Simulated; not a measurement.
# Simulated STM of Rh(311)

Wanted: filled- and empty-state images of Rh(311).

Main program and level: unnamed code; plane-wave DFT, PBE, built-in PAW, in the first sound run; inputs show where later runs differ.

Report form: the programs' logs are mostly left out.

### Step 1. The starting structure

The cell holds 8 atoms: 8 Rh. Its edges and angles: a = 2.687 Å, b = 4.654 Å, c = 25.020 Å, α = 90.0°, β = 90.0°, γ = 106.8°. Vacuum lies along c.

### Step 2. Relaxing the slab

The structure is relaxed first, because levels and dipoles at a surface follow the positions of the outer atoms.

File input.yaml:

```yaml
crystal:
  lattice:
    - [2.68700577, 0.0, 0.0]
    - [-1.34350288, 4.45589497, 0.0]
    - [0.0, 0.0, 25.0202017658]
  atoms:
    - { symbol: Rh, position: [0.81818182, 0.63636364, 0.3397254778] }
    - { symbol: Rh, position: [0.09090909, 0.18181818, 0.3855181984] }
    - { symbol: Rh, position: [0.36363636, 0.72727273, 0.4313109191] }
    - { symbol: Rh, position: [0.63636364, 0.27272727, 0.4771036397] }
    - { symbol: Rh, position: [0.90909091, 0.81818182, 0.5228963603] }
    - { symbol: Rh, position: [0.18181818, 0.36363636, 0.5686890809] }
    - { symbol: Rh, position: [0.45454545, 0.90909091, 0.6144818016] }
    - { symbol: Rh, position: [0.72727273, 0.45454545, 0.6602745222] }
kpoints:
  mp_grid: { grid: [11, 6, 1] }
hamiltonian:
  xc: pbe
scf:
  occupations: { method: fermi_dirac, width: 0.1 }
  convergence: { dr2_threshold: 1.0e-08 }
efield:
  axis: 3
  dipole_correction: true
  ramp_position: 0.97
  ramp_width: 0.06
relax:
  f_tol: 0.015
  max_steps: 90
  constraints: [{ sites: [0, 1] }]
output:
  write_potential: true
  write_density: true
  volumetric_format: npy
```

On the command line:

```bash
dft run input.yaml --threads 4 --pin off --max-ram 6144MiB --backend cpu --events-out ev --progress --plain --runs-dir out
```

The job ended after 2.4 min (4 threads of Arm Neoverse V1, shared host; peak memory 1.1 GiB; 9.6 min of CPU time).

The steps of the relaxation:

```csv
step,energy less that of the first step (eV),largest force component (eV/Å)
1,0.0000,0.6414
2,-0.0524,0.3319
3,-0.0589,0.0836
4,-0.0591,0.0483
5,-0.0594,0.0219
6,-0.0595,0.0007
```

The atoms that moved most (Å):

```csv
atom,dx,dy,dz,length
Rh7,0.002,-0.001,0.092,0.092
Rh8,0.001,0.002,-0.076,0.076
Rh6,0.000,-0.028,-0.002,0.028
Rh3,0.001,0.006,-0.028,0.028
Rh4,0.001,0.001,0.021,0.021
Rh5,0.001,-0.013,-0.005,0.014
```

Numbers from this step:

* energy at zero smearing: -51219.4009 eV
* work function, upper face: 4.812 eV
* work function, lower face: 4.712 eV
* dipole along the normal: -0.006605 e·Å
* step between the vacuum levels: 0.09983 eV

The relaxation took 6 steps and lowered the energy by 0.059 eV; the largest force on the free atoms ends at 6.6e-4 eV/Å.

The work function of the upper face is 4.81 eV.

### Step 3. Band densities for the images

This step: plane-wave DFT, PBE, built-in PAW; Tersoff-Hamann images.

In the Tersoff-Hamann model the current follows the density of the states between the Fermi level and the bias, at the tip's place. That density is a faint tail, so the mesh is dense, empty bands are added and converged tightly, and narrow windows give the spectrum.

File input.yaml:

```yaml
crystal:
  lattice:
    - [2.68700577, -1.5e-09, 0.0]
    - [-1.3435028825, 4.4558949708, 0.0]
    - [0.0, 0.0, 25.0202017658]
  atoms:
    - { symbol: Rh, position: [0.81818182, 0.63636364, 0.3397254778] }
    - { symbol: Rh, position: [0.09090909, 0.18181818, 0.3855181984] }
    - { symbol: Rh, position: [0.3644806649, 0.7285387872, 0.4302072152] }
    - { symbol: Rh, position: [0.6367896856, 0.2728991673, 0.4779587414] }
    - { symbol: Rh, position: [0.9081006107, 0.8153545636, 0.5226956907] }
    - { symbol: Rh, position: [0.178773939, 0.3573186858, 0.5686234566] }
    - { symbol: Rh, position: [0.455191581, 0.9088833482, 0.6181579508] }
    - { symbol: Rh, position: [0.7279292947, 0.455024445, 0.6572451868] }
kpoints:
  mp_grid: { grid: [24, 14, 1] }
hamiltonian:
  xc: pbe
scf:
  occupations: { method: fermi_dirac, width: 0.05 }
  convergence: { dr2_threshold: 1.0e-09 }
  n_extra_bands: 18
efield:
  axis: 3
  dipole_correction: true
  ramp_position: 0.97
  ramp_width: 0.06
output:
  band_densities:
    - { e_range: [-0.1, 0] }
    - { e_range: [-0.5, 0] }
    - { e_range: [-1.0, 0] }
    - { e_range: [0, 0.1] }
    - { e_range: [0, 0.5] }
    - { e_range: [0, 1.0] }
    - { e_range: [-2.0, -1.8] }
    - { e_range: [-1.8, -1.6] }
    - { e_range: [-1.6, -1.4] }
    - { e_range: [-1.4, -1.2] }
    - { e_range: [-1.2, -1.0] }
    - { e_range: [-1.0, -0.8] }
    - { e_range: [-0.8, -0.6] }
    - { e_range: [-0.6, -0.4] }
    - { e_range: [-0.4, -0.2] }
    - { e_range: [-0.2, 0.0] }
    - { e_range: [0.0, 0.2] }
    - { e_range: [0.2, 0.4] }
    - { e_range: [0.4, 0.6] }
    - { e_range: [0.6, 0.8] }
    - { e_range: [0.8, 1.0] }
    - { e_range: [1.0, 1.2] }
    - { e_range: [1.2, 1.4] }
    - { e_range: [1.4, 1.6] }
    - { e_range: [1.6, 1.8] }
    - { e_range: [1.8, 2.0] }
  band_residual_tolerance: 0.0001
  dos: { projected: true, e_range: [-5, 4] }
  write_potential: true
  write_density: true
  volumetric_format: npy
```

Wall time 4 min (4 threads); peak memory 4 GiB; 16 min of CPU time.

Numbers from this step:

- energy at zero smearing: -51219.4041 eV
- work function, upper face: 4.822 eV
- work function, lower face: 4.714 eV
- dipole along the normal: -0.007102 e·Å
- decay constant at -0.1 V: 1.195 Å⁻¹
- decay constant at -0.5 V: 1.239 Å⁻¹
- decay constant at -1 V: 1.242 Å⁻¹
- decay constant at +0.1 V: 1.163 Å⁻¹
- decay constant at +0.5 V: 1.146 Å⁻¹
- decay constant at +1 V: 1.108 Å⁻¹
- step between the vacuum levels: 0.1073 eV

Tip height over the top atom over a1 and a2. Constant current at the density 6.246e-04 e/Å^3, sample bias +0.5 V.

Values in Å, 12 rows by 16 columns, each cell a mean:
```
1.97 1.97 1.96 1.95 1.94 1.93 1.93 1.92 1.93 1.93 1.94 1.95 1.96 1.96 1.97 1.97
2.15 2.14 2.12 2.09 2.07 2.05 2.03 2.03 2.04 2.06 2.08 2.11 2.13 2.15 2.16 2.16
2.36 2.34 2.31 2.28 2.26 2.24 2.23 2.23 2.25 2.28 2.31 2.33 2.36 2.37 2.38 2.37
2.55 2.53 2.51 2.48 2.46 2.45 2.45 2.47 2.49 2.51 2.54 2.56 2.57 2.58 2.58 2.57
2.66 2.63 2.61 2.59 2.58 2.58 2.59 2.60 2.63 2.65 2.67 2.68 2.69 2.69 2.69 2.68
2.71 2.69 2.67 2.66 2.65 2.66 2.67 2.69 2.71 2.73 2.74 2.75 2.76 2.75 2.74 2.73
2.71 2.69 2.68 2.67 2.67 2.68 2.70 2.72 2.73 2.75 2.76 2.76 2.76 2.76 2.74 2.73
2.65 2.64 2.63 2.63 2.63 2.65 2.66 2.68 2.70 2.71 2.72 2.72 2.71 2.70 2.69 2.67
2.55 2.54 2.53 2.54 2.55 2.56 2.58 2.60 2.61 2.62 2.62 2.62 2.61 2.60 2.58 2.57
2.35 2.35 2.35 2.36 2.37 2.39 2.41 2.42 2.43 2.44 2.44 2.43 2.42 2.40 2.39 2.37
2.15 2.14 2.15 2.16 2.18 2.20 2.21 2.23 2.23 2.23 2.23 2.22 2.21 2.19 2.17 2.16
1.97 1.97 1.98 1.99 2.00 2.01 2.02 2.03 2.03 2.03 2.02 2.01 2.00 1.99 1.98 1.97
```
Columns: a1 from 0 to 0.944; rows upwards: a2 from 0 to 0.938.

Tip height over the top atom over a1 and a2. Constant current at the density 2.119e-05 e/Å^3, sample bias +0.5 V.

Ten even steps from '0' (3.78 Å) to '9' (4.14 Å):
```
000000000000000000
110000000000000111
222222222222222222
444444333444444444
666655555566666666
777777777777778887
888888888889999999
999999999999999999
999999999999999999
999999999999999999
888888888888888888
777777777777777777
555555555555555555
333333333333333333
111111112222111111
000000000000000000
```
Columns: a1 from 0 to 0.944; rows upwards: a2 from 0 to 0.938.

Tip height over the top atom over a1 and a2. Constant current at the density 1.209e-03 e/Å^3, sample bias +1 V.

Ten even steps from '0' (1.99 Å) to '9' (2.76 Å):
```
000000000000000000
111110000001111111
333322222222333333
555444444445555555
766666566666777777
887777777788888888
988888888899999999
999888899999999999
998888899999999999
888888889999999999
877777888888888888
666666777777777776
555555555666655555
333333344444443333
111111122222221111
000000000000000000
```
Columns: a1 from 0 to 0.944; rows upwards: a2 from 0 to 0.938.

Tip height over the top atom over a1 and a2. Constant current at the density 1.031e-03 e/Å^3, sample bias -1 V.

Ten even steps from '0' (2.06 Å) to '9' (2.73 Å):
```
000000000000000000
111111111111111111
222222222222222222
444444444444444444
666655555666666666
777777777777788887
888888888888999998
998888889999999999
999888999999999999
988888899999999999
888888888999999888
776677777888888777
555555666666666665
333344445555544443
111122233333322221
000001111111110000
```
Columns: a1 from 0 to 0.944; rows upwards: a2 from 0 to 0.938.

Density over a1 and a2. Constant height 4 Å over the top atom, sample bias +0.5 V.

Ten even steps from '0' (1.36 × 1e-5 e/Å³) to '9' (3.00 × 1e-5 e/Å³):
```
000000000000000000
000000000000000000
111111111111111111
332222222222333333
444444444444455555
666666666666667766
887777777888888888
998888889999999999
999989999999999999
888888888999999998
777777777788888777
555555666666666665
444444444444444444
222222222222222222
111111111111111111
000000000000000000
```
Columns: a1 from 0 to 0.944; rows upwards: a2 from 0 to 0.938.

Table of local density of states 4 A over the top atom by energy, zero at the Fermi level; values in e/(Å³ eV):

```csv
energy (eV),mean over the cell,over Rh (atom 8)
-1.90,3.6e-6,4.9e-6
-1.70,5.4e-6,7.0e-6
-1.50,5.7e-6,6.1e-6
-1.30,9.7e-6,1.1e-5
-1.10,1.1e-5,1.4e-5
-0.90,2.0e-5,2.4e-5
-0.70,2.1e-5,2.6e-5
-0.50,3.0e-5,4.2e-5
-0.30,3.2e-5,4.7e-5
-0.10,2.6e-5,3.6e-5
-0.05,2.5e-5,3.2e-5
0.05,3.7e-5,5.0e-5
0.10,3.1e-5,4.2e-5
0.30,4.4e-5,6.5e-5
0.50,5.4e-5,7.3e-5
0.70,7.8e-5,1.0e-4
0.90,2.7e-5,3.7e-5
1.10,7.5e-5,9.4e-5
1.30,6.0e-5,7.3e-5
1.50,4.4e-5,5.8e-5
1.70,7.4e-5,9.2e-5
1.90,4.0e-5,5.2e-5
```

States from 0 to 0.1 eV. Table of planar mean of the window's density by height over the top atom:

```csv
height over the top atom (Å),planar mean of the window's density (e/Å³)
1.50,0.00107
1.75,6.2e-4
2.00,3.6e-4
2.25,2.0e-4
2.50,1.2e-4
2.75,6.6e-5
3.00,3.7e-5
3.25,2.1e-5
3.50,1.2e-5
3.75,6.7e-6
4.00,3.7e-6
4.25,2.1e-6
4.50,1.2e-6
4.75,6.4e-7
5.00,3.6e-7
5.25,2.0e-7
5.50,1.1e-7
5.75,6.1e-8
6.00,3.4e-8
6.25,1.9e-8
6.50,1.1e-8
6.75,6.0e-9
7.00,3.4e-9
```

Projected DOS per atom over height of the atomic layer and energy from the Fermi level. Layers: Rh Rh Rh Rh Rh Rh Rh Rh from below.

Ten even steps from '0' (0.15 states/eV) to '9' (2.51 states/eV), each cell a mean:
```
00000000
00000000
00000000
00000000
00000000
00000000
00000000
33222233
76777767
76556566
97444579
95545567
75445457
85544557
95444469
76666668
78698666
55556465
46555466
25444544
35644653
25855753
```
Columns: height of the atomic layer (Å) from 8.5 to 16.4 (not evenly spaced); rows upwards: energy from the Fermi level (eV) from -4.97 to 3.92.

Band density in the ca plane at fractional y = 0.182, with atoms of Rh within 0.2 Å of it.

Ten steps, logarithmic in the rise over the least value, from '0' (0.00 × 1e-2 Å⁻³) to '9' (9.61 × 1e-2 Å⁻³), each cell a mean:
```
00000012357887523555312454321122321100000000
00000011234665324787521233222223332100000000
00000001122332125898631111222233432100000000
00000001122332125898631111232233432100000000
00000011234665324787521233222223322100000000
00000012357887523554312455321122221100000000
00000012468999731222102465421122221000000000
00000012468999731222102465421122221000000000
```
Columns run along c (16.0 Å, from fractional 0.22 to 0.86 of the cell), rows up along a (2.7 Å). Atoms in or near the plane, at fractional coordinates: Rh at (0.39, 0.09).

Band density in the ca plane at fractional y = 0.182, with atoms of Rh within 0.2 Å of it.

Ten steps, logarithmic in the rise over the least value, from '0' (0.00 Å⁻³) to '9' (0.53 Å⁻³), each cell a mean:
```
00000011357887522454312454321122221100000000
00000001234665324776421233222223332100000000
00000001122332125787631112222233432100000000
00000001122332125787631112222233432100000000
00000001235665324776422333222223332100000000
00000012357887522454212454321122221100000000
00000012468999731222112565431112221000000000
00000012468999731222112565431112221000000000
```
Columns run along c (16.0 Å, from fractional 0.22 to 0.86 of the cell), rows up along a (2.7 Å). Atoms in or near the plane, at fractional coordinates: Rh at (0.39, 0.09).

Band density in the ca plane at fractional y = 0.182, with atoms of Rh within 0.2 Å of it.

Ten steps, logarithmic in the rise over the least value, from '0' (0.00 × 1e-1 Å⁻³) to '9' (9.48 × 1e-1 Å⁻³), each cell a mean:
```
00000012357887523554323455422223221100000000
00000011235665324786532333322233322100000000
00000011223332125788631122222333332100000000
00000011223332125888631122222333332100000000
00000011235665324786532343322233322100000000
00000012357887523554323455422222221100000000
00000012468999731232113565431122221000000000
00000012468999731222113565431122221000000000
```
Columns run along c (16.0 Å, from fractional 0.22 to 0.86 of the cell), rows up along a (2.7 Å). Atoms in or near the plane, at fractional coordinates: Rh at (0.39, 0.09).

By hand: a state at energy E under a flat barrier decays with κ = 0.512 √(barrier in eV) Å⁻¹. For the window at +0.1 V the mean barrier is 4.82 − (+0.05) = 4.77 eV, so κ = 1.12 Å⁻¹ for states at the zone centre; the fit gives 1.16 Å⁻¹. It is larger, as for states with momentum along the surface, which decay faster.

Over the biases and setpoints the corrugation runs from 0.26 to 0.86 Å.

### Step 4. The same run with other settings

A run with a changed input: it repeats the earlier run that gave the images with kpoints.mp_grid.grid from [24, 14, 1] to [6, 4, 1]; its output block differs too.

input.yaml, the sections that differ from step 3:

```yaml
kpoints:
  mp_grid: { grid: [6, 4, 1] }
output:
  band_densities: [{ e_range: [-0.5, 0] }, { e_range: [0, 0.5] }]
  write_potential: true
  write_density: true
  volumetric_format: npy
# crystal, hamiltonian, scf, efield: as in step 3
```

Wall time 15 s (4 threads); peak memory 0.93 GiB.

```csv
quantity,this run,earlier run,difference
"work function, upper face (eV)",4.767,4.822,-0.054
"work function, lower face (eV)",4.657,4.714,-0.057
dipole along the normal (e·Å),-0.007298,-0.007102,-2.0e-4
decay constant at -0.5 V (Å⁻¹),1.274,1.239,0.035
"corrugation at -0.5 V, setpoint from 2.5 Å (Å)",0.9132,0.8391,0.074
decay constant at +0.5 V (Å⁻¹),1.105,1.146,-0.041
"corrugation at +0.5 V, setpoint from 2.5 Å (Å)",0.7058,0.8600,-0.15
```

What moves beyond 0.01 in its unit (for the dipole 0.5 % and 5e-5 e·Å, for corrugations under 0.1 Å a tenth of their size): corrugation at +0.5 V, setpoint from 2.5 Å (-0.154 Å), corrugation at -0.5 V, setpoint from 2.5 Å (+0.0742 Å), work function, lower face (-0.0573 eV), work function, upper face (-0.0544 eV) and decay constant at +0.5 V (-0.0412 Å⁻¹), among others.

The change shows in the results, which are not taken further.

### Step 5. Varying the input

Another changed input: it repeats the earlier run that gave the images with efield.dipole_correction from true to false and efield.amplitude to 0.1; its output block differs too.

input.yaml: that of step 4 with these lines changed.

```diff
@@ -15,3 +15,3 @@
 kpoints:
-  mp_grid: { grid: [6, 4, 1] }
+  mp_grid: { grid: [24, 14, 1] }
 hamiltonian:
@@ -24,5 +24,6 @@
   axis: 3
-  dipole_correction: true
+  dipole_correction: false
   ramp_position: 0.97
   ramp_width: 0.06
+  amplitude: 0.1
 output:
```

Wall time 3.4 min (4 threads); peak memory 4 GiB; 13 min of CPU time.

```csv
quantity,this run,earlier run,difference
dipole along the normal (e·Å),0.1146,-0.007102,0.12
decay constant at -0.5 V (Å⁻¹),1.298,1.239,0.059
"corrugation at -0.5 V, setpoint from 2.5 Å (Å)",0.8213,0.8391,-0.018
decay constant at +0.5 V (Å⁻¹),1.210,1.146,0.064
"corrugation at +0.5 V, setpoint from 2.5 Å (Å)",0.8403,0.8600,-0.020
```

The applied field differs between the two, so the dipoles differ in any case.

With the dipole correction off, the periodic images add a field of their own to the typed one.

Besides the dipole, what moves beyond 0.01 in its unit (for the dipole 0.5 % and 5e-5 e·Å, for corrugations under 0.1 Å a tenth of their size): decay constant at +0.5 V (+0.064 Å⁻¹), decay constant at -0.5 V (+0.059 Å⁻¹), corrugation at +0.5 V, setpoint from 2.5 Å (-0.0196 Å) and corrugation at -0.5 V, setpoint from 2.5 Å (-0.0178 Å).

These numbers are not those of the isolated slab.

### Step 6. Summary of results

```json
{"work function": "4.82 eV", "filled states, sample bias -0.1 V, setpoint the mean density at 2.5 Å": "corrugation 0.64 Å, highest over Rh", "filled states, sample bias -0.1 V, setpoint the mean density at 4 Å": "corrugation 0.26 Å, highest over Rh", "filled states, sample bias -0.5 V, setpoint the mean density at 2.5 Å": "corrugation 0.84 Å, highest over Rh", "filled states, sample bias -0.5 V, setpoint the mean density at 4 Å": "corrugation 0.37 Å, highest over Rh", "filled states, sample bias -1 V, setpoint the mean density at 2.5 Å": "corrugation 0.68 Å, highest over Rh", "filled states, sample bias -1 V, setpoint the mean density at 4 Å": "corrugation 0.29 Å, highest over Rh", "empty states, sample bias +0.1 V, setpoint the mean density at 2.5 Å": "corrugation 0.74 Å, highest over Rh", "empty states, sample bias +0.1 V, setpoint the mean density at 4 Å": "corrugation 0.31 Å, highest over Rh", "empty states, sample bias +0.5 V, setpoint the mean density at 2.5 Å": "corrugation 0.86 Å, highest over Rh", "empty states, sample bias +0.5 V, setpoint the mean density at 4 Å": "corrugation 0.36 Å, highest over Rh", "empty states, sample bias +1 V, setpoint the mean density at 2.5 Å": "corrugation 0.77 Å, highest over Rh", "empty states, sample bias +1 V, setpoint the mean density at 4 Å": "corrugation 0.31 Å, highest over Rh"}
```

In words: The bright spots lie over Rh in the filled states and over Rh in the empty states, with corrugations from 0.26 to 0.86 Å. Between 3 and 5 Å the density falls as exp(−2κz) with κ from 1.11 to 1.24 Å⁻¹, so the current drops by a factor of 9.2 to 12 per ångström. On this stepped face the corrugation is mostly the profile of the step. Windows of 0.1 eV or less hold few states of the mesh, so their images are sensitive to sampling. The Tersoff-Hamann model takes an s-wave tip and leaves out forces between tip and sample. Images nearer than 3 Å are at the edge of what it can describe. The in-plane cell was held at the value typed in, not relaxed. Spin-orbit coupling is left out, which matters for the bands of elements this heavy.

[Logs are printed without paths, hosts, clocks, repeated set-up lines and the standing remarks that a program may print on its own settings, such as how far it seeks lower states.]

[Hosts, paths, dates, database ids (printed as entryN), source tags and the programs' standing remarks are cut or masked in the printed files.]
